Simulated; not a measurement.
# Stack of 1T-SnO2 under 2H-CrSe2, upper layer turned by 180° in a perpendicular field

Wanted: the out-of-plane response of the stack of 1T-SnO2 under 2H-CrSe2, upper layer turned by 180°. A positive field points along +c.

Main program and level: unnamed code; plane-wave DFT, PBE-D3(BJ), built-in PAW.

**1. Set-up**

The cell holds 6 atoms: 2 O, 1 Sn, 2 Se and 1 Cr. Its edges and angles: a = 3.215 Å, b = 3.215 Å, c = 26.058 Å, α = 90.0°, β = 90.0°, γ = 120.0°. Regions: layer 1: 1T-SnO2, 3 atoms (2 O and 1 Sn); layer 2: 2H-CrSe2, 3 atoms (2 Se and 1 Cr). Vacuum lies along c.

**2. Relaxing the slab**

The starting cell is a guess, so the in-plane lattice and the atoms are relaxed first, with the slab cut off from its images along the normal. The program lengthens the vector along the normal by itself, so c and the volume that it reports differ from the typed ones.

input.yaml

```yaml
crystal:
  lattice:
    - [3.215, 0.0, 0.0]
    - [-1.6075, 2.7842716732, 0.0]
    - [0.0, 0.0, 26.0575795157]
  atoms:
    - { symbol: O, position: [0.6666666667, 0.3333333333, 0.3453889489] }
    - { symbol: Sn, position: [0.0, 0.0, 0.3797139786] }
    - { symbol: O, position: [0.3333333333, 0.6666666667, 0.4140390083] }
    - { symbol: Se, position: [0.0, 0.0, 0.529168658] }
    - { symbol: Cr, position: [0.3333333333, 0.6666666667, 0.5918898545] }
    - { symbol: Se, position: [0.0, 0.0, 0.6546110511] }
  periodic: [true, true, false]
kpoints:
  mp_grid: { grid: [12, 12, 1] }
hamiltonian:
  xc: pbe
  dispersion: d3bj
scf:
  occupations: { method: fermi_dirac, width: 0.05 }
  convergence: { dr2_threshold: 1.0e-09 }
relax:
  f_tol: 0.004
  max_steps: 90
  cell: {}
output:
  write_potential: true
  write_density: true
  volumetric_format: npy
```

Command:

```sh
$ dft run input.yaml --threads 4 --pin off --max-ram 6144MiB --backend cpu --events-out ev --progress --plain --runs-dir out
```

Numbers of over 12 decimals in the logs are rounded to 6 here.

Output:

```text
Warning: crystal.periodic: the lattice vector that does not repeat stood 0.000° off the slab's normal, 26.058 Å along it as the deck builds it. The run solves the slab on a vector along the normal, 39.915 Å long, with every atom where it was (on the deck's vector they left 18.00 Å outside them, and the widest stretch free of ions among them is 3.00 Å). A fractional position that the run reports is one of the run's ce [...]
Warning: relax.cell: scf.convergence.dr2_threshold = 1e-9 eV is looser than the 1.84006082173e-10 eV advised for a relaxation that steers and ends on the stress (1e-10 eV for each atom of the cell: 6, times the square of relax.cell.stress_2d_tol = 0.05 N/m over 18.1 Å (the atoms' height at the walk's start and 5 Å past either face), 2.769e-2 GPa, over a crystal's default 0.05). What an SCF threshold leaves in a stress goes as its square root, and in the free energy as the threshold itself, and one threshold admits the most on a small cell: [figures from the program's tests cut] Set scf.convergence.dr2_threshold to 1.84006082173e-10 eV or tighter. [rest of the remark cut]
crystal.periodic: the lattice vector that does not repeat stood 0.000° off the slab's normal, 26.058 Å along it as the deck builds it. The run solves the slab on a vector along the normal, 39.915 Å long, with every atom where it was (on the deck's vector they left 18.00 Å outside them, and the widest stretch free of ions among them is 3.00 Å). A fractional position that the run reports is one of the run's cell, which [...]
Engine: dft, x86_64-unknown-linux-gnu
Pseudopotentials: kind: paw
Pseudopotential: O, paw, valence charge 6, recommended cutoff 420 eV (normal), O.paw
Pseudopotential: Sn, paw, valence charge 14, recommended cutoff 420 eV (normal), Sn.paw
Pseudopotential: Se, paw, valence charge 16, recommended cutoff 420 eV (normal), Se.paw
Pseudopotential: Cr, paw, valence charge 14, recommended cutoff 420 eV (normal), Cr.paw
Functional definition: PBE
  parameter kappa = 0.804
  parameter beta = 0.066725
  exchange = pbe_x(kappa = kappa, mu = beta*pi^2/3)
  correlation = pbe_c(beta = beta)
Crystal: 6 atoms, lattice volume = 357.298 Å³
Basis set: ecut = 420 eV, 7105 PW (Γ), exchange–correlation on 48×48×540 points (8 copies of the dense FFT grid, shifted against one another)
Bands: 44, of which v1, the nominal top of the filled ones, is band 36 counted from 1 (35 counted from 0)
Symmetry: 6 space group operations
Space group: P3m1 (ITA 156), of the structure as read, at distance tolerance 7.1e-5 Å
k-points: 19 of 144 (time reversal used)
Non-local potential: O, projectors of the file, l = 0: 2, l = 1: 2, l = 2: 1
Non-local potential: Sn, projectors of the file, l = 0: 2, l = 1: 2, l = 2: 2, l = 3: 2
Non-local potential: Se, projectors of the file, l = 0: 2, l = 1: 2, l = 2: 3, l = 3: 1
Non-local potential: Cr, projectors of the file, l = 0: 3, l = 1: 2, l = 2: 3, l = 3: 1
PAW form: soft (Blöchl's): semilocal exchange-correlation on the pseudo side does not see the compensation charge
PAW one-centre angular grid: O, 110 points (default); XC on 64 Gauss nodes
PAW one-centre angular grid: Sn, 590 points (default); XC on 64 Gauss nodes
PAW one-centre angular grid: Se, 590 points (default); XC on 64 Gauss nodes
PAW one-centre angular grid: Cr, 590 points (default); XC on 64 Gauss nodes
Initial density: superposition of atomic densities (neutral atoms: chi_scale 0, normalization atom), corrected by the library's trained network
Initial wavefunctions: pseudopotential atomic-orbital guess
Functional: x = pbe(κ = 0.804, μ = 0.219515), c = pbe(β = 0.066725)
SCF iter   1: F=—  HF=-21477.054807 eV  |F-HF|=—  |Δ(HF+E_count)|=         —  Δρ=2.59e-3  dr2=1.42e-1  ethr=1.77e-3  ⟨swp⟩=15.7  Hψ=5455  notcnv=0  defer=7
preconditioner: auto → Resta (q_TF=auto, 2.089 Å⁻¹)  ε∞=1.9  [insulator: Δε(μ)=0.791 eV  Ē_g=13.373 eV  σ=0.050 eV  W_gap=1.00  n_scr=26 (ndim 8)  ℏωp=13.0 eV  f_vac=0.718  D(μ)=0.00/eV (n_scr^D=0)  ε∞_Penn≈1.9  vacuum switching on, ρ_ref=1.3e-2 e/Å³]
SCF iter   2: F=—  HF=-21477.111511 eV  |F-HF|=—  |Δ(HF+E_count)|=   5.67e-2  Δρ=5.80e-3  dr2=9.51e-1  ethr=1.97e-4  ⟨swp⟩=4.3  Hψ=1834  notcnv=0  defer=24  recentre
SCF iter   3: F=—  HF=-21477.046853 eV  |F-HF|=—  |Δ(HF+E_count)|=   6.47e-2  Δρ=1.74e-3  dr2=2.71e-2  ethr=1.97e-4  ⟨swp⟩=3.8  Hψ=1588  notcnv=0  defer=30
SCF iter   4: F=—  HF=-21477.048009 eV  |F-HF|=—  |Δ(HF+E_count)|=   1.16e-3  Δρ=2.50e-3  dr2=3.98e-2  ethr=3.76e-5  ⟨swp⟩=2.9  Hψ=1351  notcnv=0  defer=30
SCF iter   5: F=—  HF=-21477.045694 eV  |F-HF|=—  |Δ(HF+E_count)|=   2.32e-3  Δρ=4.07e-4  dr2=5.45e-4  ethr=3.76e-5  ⟨swp⟩=2.8  Hψ=1187  notcnv=0  defer=30
SCF iter   6: F=—  HF=-21477.045808 eV  |F-HF|=—  |Δ(HF+E_count)|=   1.15e-4  Δρ=2.53e-4  dr2=1.29e-4  ethr=7.57e-7  ⟨swp⟩=3.4  Hψ=1561  notcnv=0  defer=27
SCF iter   7: F=—  HF=-21477.045972 eV  |F-HF|=—  |Δ(HF+E_count)|=   1.64e-4  Δρ=7.04e-5  dr2=1.55e-5  ethr=1.80e-7  ⟨swp⟩=3.1  Hψ=1698  notcnv=0  defer=27
SCF iter   8: F=—  HF=-21477.045947 eV  |F-HF|=—  |Δ(HF+E_count)|=   2.50e-5  Δρ=3.72e-5  dr2=3.81e-6  ethr=2.15e-8  ⟨swp⟩=3.5  Hψ=1824  notcnv=0  defer=27
SCF iter   9: F=—  HF=-21477.045858 eV  |F-HF|=—  |Δ(HF+E_count)|=   8.92e-5  Δρ=1.06e-5  dr2=6.33e-7  ethr=5.29e-9  ⟨swp⟩=3.0  Hψ=1695  notcnv=0  defer=27
SCF iter  10: F=—  HF=-21477.045858 eV  |F-HF|=—  |Δ(HF+E_count)|=   6.68e-8  Δρ=4.54e-6  dr2=4.60e-8  ethr=8.79e-10  ⟨swp⟩=3.4  Hψ=1677  notcnv=0  defer=27
SCF iter  11: F=—  HF=-21477.045858 eV  |F-HF|=—  |Δ(HF+E_count)|=   1.89e-7  Δρ=2.24e-6  dr2=9.08e-8  ethr=6.39e-11  ⟨swp⟩=3.3  Hψ=1684  notcnv=0  defer=27
SCF iter  12: F=—  HF=-21477.045858 eV  |F-HF|=—  |Δ(HF+E_count)|=   2.25e-8  Δρ=1.86e-6  dr2=3.53e-8  ethr=6.39e-11  ⟨swp⟩=2.8  Hψ=995  notcnv=0  defer=27
SCF iter  13: F=—  HF=-21477.045858 eV  |F-HF|=—  |Δ(HF+E_count)|=  7.64e-11  Δρ=9.33e-7  dr2=8.28e-9  ethr=4.90e-11  ⟨swp⟩=2.3  Hψ=881  notcnv=0  defer=27
SCF iter  14: F=-21477.045858 eV  HF=-21477.045858 eV  |F-HF|=5.64e-10  |Δ(HF+E_count)|=  3.13e-10  Δρ=3.40e-7  dr2=3.24e-10  ethr=1.39e-12  ⟨swp⟩=11.2  Hψ=6534  notcnv=0
SCF 1 converged in 14 iterations: F = -21477.045858 eV  dr2 = 3.24e-10
  greatest PAW one-centre occupation: 1.000 electrons in one spin orbital (limit 2), on the Cr atom at site 4 (counted from 0), in its partial waves of l = 0
[...]
SCF 3 converged in 14 iterations: F = -21477.338222 eV  dr2 = 8.42e-10
relax step   3: F+E_penalty+E_count = -21477.33822191 eV  Δ(F+E_penalty+E_count) = -7.898e-3 eV  max|allowed force component| = 3.218e-2 eV/Å  Δτ_max = 0.0881 Å  P = +0.293 N/m  Ω = 353.288 Å³  energy of the carried Pulay correction = +2.317e-3 eV  fix = [c, alpha, beta]  reactions: c +0.000 N/m  (14 SCF iters, accepted)
[...]
relax step   4: F+E_penalty+E_count = -21477.33828501 eV  Δ(F+E_penalty+E_count) = -6.310e-5 eV  max|allowed force component| = 7.190e-2 eV/Å  Δτ_max = 0.0507 Å  P = +0.095 N/m  Ω = 353.948 Å³  energy of the carried Pulay correction = +1.934e-3 eV  fix = [c, alpha, beta]  reactions: c +0.000 N/m  (15 SCF iters, accepted)
[...]
relax step   5: F+E_penalty+E_count = -21477.33826852 eV  Δ(F+E_penalty+E_count) = +1.650e-5 eV  max|allowed force component| = 1.335e-2 eV/Å  Δτ_max = 0.0163 Å  P = -0.235 N/m  Ω = 354.702 Å³  energy of the carried Pulay correction = +1.497e-3 eV  fix = [c, alpha, beta]  reactions: c -0.000 N/m  (11 SCF iters, accepted)
[...]
relax step   6: F+E_penalty+E_count = -21477.33870502 eV  Δ(F+E_penalty+E_count) = -4.365e-4 eV  max|allowed force component| = 6.005e-3 eV/Å  Δτ_max = 0.0078 Å  P = -0.019 N/m  Ω = 354.168 Å³  energy of the carried Pulay correction = +1.806e-3 eV  fix = [c, alpha, beta]  reactions: c -0.000 N/m  (10 SCF iters, accepted)
[...]
relax step   7: F+E_penalty+E_count = -21477.33870938 eV  Δ(F+E_penalty+E_count) = -4.365e-6 eV  max|allowed force component| = 1.348e-3 eV/Å  Δτ_max = 0.0007 Å  P = +0.002 N/m  Ω = 354.164 Å³  energy of the carried Pulay correction = +1.808e-3 eV  fix = [c, alpha, beta]  reactions: c +0.000 N/m  (9 SCF iters, accepted)
Initial wavefunctions: pseudopotential atomic-orbital guess (no wavefunctions were taken with the density)
iter 1 solved again at ethr=1.08e-6 eV; its pass at ethr=3.10e-3 eV (dr2=7.81e-4 eV) is discarded
SCF iter   1: F=—  HF=-21477.337057 eV  |F-HF|=—  |Δ(HF+E_count)|=         —  Δρ=2.65e-5  dr2=3.95e-7  ethr=1.08e-6  ⟨swp⟩=5.5  Hψ=8688  notcnv=0
eigensolver tolerance schedule: the retry pair's looser diagonalisation over-reported the residual by 1975.14 of it (diagonalisation noise at 2.24 of the residual, at the tolerance the schedule requests for it); recorded, not acted on — ethr = c·dr2/N_el stays at c = 1.0e-1
preconditioner: auto → Resta (q_TF=auto, 2.092 Å⁻¹)  ε∞=1.9  [insulator: Δε(μ)=0.394 eV  Ē_g=13.688 eV  σ=0.050 eV  W_gap=0.96  n_scr=26 (ndim 8)  ℏωp=13.1 eV  f_vac=0.719  D(μ)=0.02/eV (n_scr^D=0)  ε∞_Penn≈1.9  vacuum switching on, ρ_ref=1.4e-2 e/Å³]
SCF iter   2: F=—  HF=-21477.336989 eV  |F-HF|=—  |Δ(HF+E_count)|=   6.87e-5  Δρ=1.32e-5  dr2=1.98e-7  ethr=5.49e-10  ⟨swp⟩=5.9  Hψ=2859  notcnv=0
SCF iter   3: F=—  HF=-21477.336989 eV  |F-HF|=—  |Δ(HF+E_count)|=   1.16e-7  Δρ=7.11e-6  dr2=7.98e-8  ethr=2.75e-10  ⟨swp⟩=3.0  Hψ=1282  notcnv=0
SCF iter   4: F=—  HF=-21477.336989 eV  |F-HF|=—  |Δ(HF+E_count)|=   9.43e-8  Δρ=1.07e-5  dr2=7.10e-7  ethr=1.11e-10  ⟨swp⟩=3.0  Hψ=1486  notcnv=0  recentre
SCF iter   5: F=—  HF=-21477.336989 eV  |F-HF|=—  |Δ(HF+E_count)|=   5.29e-8  Δρ=1.22e-6  dr2=1.16e-8  ethr=1.11e-10  ⟨swp⟩=2.7  Hψ=1471  notcnv=0
SCF iter   6: F=—  HF=-21477.336989 eV  |F-HF|=—  |Δ(HF+E_count)|=  8.73e-10  Δρ=5.55e-7  dr2=1.51e-9  ethr=1.61e-11  ⟨swp⟩=2.5  Hψ=1103  notcnv=0
SCF iter   7: F=-21477.336989 eV  HF=-21477.336989 eV  |F-HF|=3.27e-11  |Δ(HF+E_count)|=  6.91e-11  Δρ=3.63e-7  dr2=2.35e-10  ethr=1.39e-12  ⟨swp⟩=18.8  Hψ=6913  notcnv=0
SCF 8 converged in 7 iterations: F = -21477.336989 eV  dr2 = 2.35e-10
relax step   8: F+E_penalty+E_count = -21477.33698881 eV  Δ(F+E_penalty+E_count) = +1.721e-3 eV  max|allowed force component| = 1.357e-3 eV/Å  Δτ_max = 0.0000 Å  P = -0.027 N/m  Ω = 354.164 Å³  fix = [c, alpha, beta]  reactions: c -0.000 N/m  stress off target by 2.71e-2 N/m on what of the cell is left free  SCF on the basis re-selected at this cell (its energy is not comparable with the rows above)  (7 SCF iters)
basis re-selected at this cell: Δ(F+E_penalty+E_count) = +1.721e-3 eV, ΔP = -0.029 N/m vs the last step (what re-selecting the basis moved, of the pressure what is left beyond the Pulay correction that the steps carried, after the strain that the cell walked since its last selection, with what the two solves' SCF thresholds leave and, on support functions, any second-order correction that the steps lacked; it is no m [...]
WARN: The output density's exchange-correlation potential varies sharply where the density is thin. Do not read a vacuum level from v_tot or v_xc, or from such a field of the output density. On a cell that repeats whose density bears no net charge and no dipole along the vacuum's axis use v_es (v_loc + v_h of the components); under efield.dipole_correction with no amplitude use v_es + v_field, which holds any externa [...]
SCF converged after 7 iterations
Free energy (F): -21477.336989 eV
Harris-Foulkes:  -21477.336989 eV  (|F-HF|=3.27e-11)
Internal energy: -21477.336691 eV  (E = F + TS)
E sigma→0 (E₀):  -21477.336840 eV
Entropy (-TS):   -0.000298 eV (-0.050 meV/atom)
Fermi energy:    -5.256864 eV
--- Per-component energies (eV) ---
  E_band       = -2191.836146
  E_kinetic    = 1121.005263
  E_local      = -360288.942014  (includes V_loc(G=0)·N_el)
  E_nonlocal   = -1045.214848
  E_hartree    = 179461.889432
  E_xc         = -876.505273
  E_vxc        = -657.609864  (∫ρ·V_xc dr)
  E_paw        = -9480.664901  (= ΣΔE_a)
  E_vpaw       = -244.854362  (= ΣTr[D̂ρ^β])
  E_aug_tail   = 0.004024  (compensation charges beyond the density's cutoff)
  E_ewald      = 169632.594304
  E_disp       = -1.502677  (pairwise vdW)
  E_smearing   = -0.000298  (= −TS)
  E_closure    = -0.000000  (closes the sum)
  Σ components = -21477.336989   (vs F -21477.336989, Δ=0.00e0)
--- Forces (eV/Å), atoms counted from 1 ---
  atom   1  O     -0.00000000    -0.00000000    -0.00115405
  atom   2  Sn    -0.00000000     0.00000000    -0.00007127
  atom   3  O      0.00000000     0.00000000     0.00135612
  atom   4  Se     0.00000000     0.00000000    -0.00005289
  atom   5  Cr    -0.00000000    -0.00000000    -0.00039766
  atom   6  Se    -0.00000000     0.00000000     0.00031734
  max |Σ_I F_I| component: 2.41e-6 eV/Å
--- 2D stress c σ (N/m, compression-positive) ---
       -0.027068       0.000000       0.000000
        0.000000      -0.027068       0.000000
        0.000000       0.000000      -0.000000
  P = ½ c Tr σ = -0.0271 N/m
--- Band table (eV; the first three rows and the last of 19) ---
  k-point 0: bands = [... 32 lower, -7.1513, -6.3740, -6.3740, -5.7715, -5.0904, -2.6210, -2.6210, -2.4797, ... 4 higher]
  k-point 1: bands = [... 32 lower, -7.0953, -6.4940, -6.3614, -5.7157, -4.8739, -3.0353, -2.9384, -2.6691, ... 4 higher]
  k-point 2: bands = [... 32 lower, -6.9385, -6.7933, -6.4650, -5.7781, -4.2843, -3.6935, -3.5160, -3.1209, ... 4 higher]
  k-point 18: bands = [... 32 lower, -8.3629, -8.3405, -7.1175, -5.4843, -4.7196, -3.7292, -3.6310, -2.2365, ... 4 higher]
  the weakly bound empty levels are not read free of the cell's end (no_gap_told)
--- Relaxed structure (7 steps of the walk, 7 accepted, 1 SCFs on fresh bases) ---
  F+E_penalty+E_count = -21477.33698881 eV   max|allowed force component| = 1.357e-3 eV/Å   (the final SCF, on the basis selected at the relaxed cell)
  cell:  # Å, volume = 354.1644 Å³
    - [3.200871, 0.0, 0]
    - [-1.600436, 2.772036, 0]
    - [0, 0, 39.915159]
  atoms:
    - { symbol: O, position: [0.666667, 0.333333, 0.223054] }
    - { symbol: Sn, position: [1.2972885491023214e-17, -2.7755575615628904e-17, 0.248580] }
    - { symbol: O, position: [0.333333, 0.666667, 0.274255] }
    - { symbol: Se, position: [1.333950268296776e-17, -2.775557561562891e-17, 0.346546] }
    - { symbol: Cr, position: [0.333333, 0.666667, 0.385590] }
    - { symbol: Se, position: [1.0027636000626261e-17, -2.7755575615628926e-17, 0.424834] }
```

It took 76 s on 4 threads of Intel Xeon Platinum 8488C (Sapphire Rapids), shared host; peak memory 0.93 GiB.

This run has no spin polarisation, although Cr can carry a moment.

The steps of the relaxation:

| step | energy less that of the first step (eV) | largest force component (eV/Å) | volume (Å³) |
| --- | --- | --- | --- |
| 1 | 0.0000 | 1.7370 | 357.30 |
| 2 | -0.2845 | 0.3730 | 352.84 |
| 3 | -0.2924 | 0.0322 | 353.29 |
| 4 | -0.2924 | 0.0719 | 353.95 |
| 5 | -0.2924 | 0.0134 | 354.70 |
| 6 | -0.2928 | 0.0060 | 354.17 |
| 7 | -0.2929 | 0.0013 | 354.16 |
| 8* | -0.2911 | 0.0014 | 354.16 |

Relaxation steps marked * repeat the geometry before them on a plane-wave basis chosen anew for their cell, so energy and pressure can jump there.

The run keeps the 6 symmetry operations that it works with, so distortions that break them were not tested.

| cell as run | before | after | change |
| --- | --- | --- | --- |
| a (Å) | 3.215 | 3.201 | -0.4 % |
| b (Å) | 3.215 | 3.201 | -0.4 % |

The atoms that moved most (Å, along periodic axes as changes of fractional coordinates times the final cell, across vacuum about the mean position):

| atom | dx | dy | dz | length |
| --- | --- | --- | --- | --- |
| O3 | 0.000 | 0.000 | 0.158 | 0.158 |
| Se6 | 0.000 | 0.000 | -0.100 | 0.100 |
| O1 | 0.000 | 0.000 | -0.097 | 0.097 |
| Se4 | 0.000 | 0.000 | 0.044 | 0.044 |
| Cr5 | 0.000 | 0.000 | -0.032 | 0.032 |
| Sn2 | 0.000 | 0.000 | 0.028 | 0.028 |

The relaxed structure:

```xyz
6
Lattice="3.2009 0.0000 0.0000 -1.6004 2.7720 0.0000 0.0000 0.0000 39.9152" Properties=species:S:1:pos:R:3
O     1.6004    0.9240    8.9032
Sn    0.0000    0.0000    9.9221
O     0.0000    1.8480   10.9469
Se    0.0000    0.0000   13.8325
Cr    0.0000    1.8480   15.3909
Se    0.0000    0.0000   16.9573
```

Numbers from this step:

- energy at zero smearing: -21477.3368 eV

The lattice constant a goes from 3.215 to 3.201 Å.

(Part 1 of 4 ends here.)

[Logs are printed without paths, hosts, clocks, repeated set-up lines and the standing remarks that a program may print on its own settings, such as how far it seeks lower states.]

[Hosts, paths, dates, database ids (printed as entryN), source tags and the programs' standing remarks are cut or masked in the printed files.]

[Maps of the electrostatic potential energy from the program leave out the sawtooth potential of an applied field or a dipole correction, so their vacuum need not be flat; planar profiles and work functions include it.]
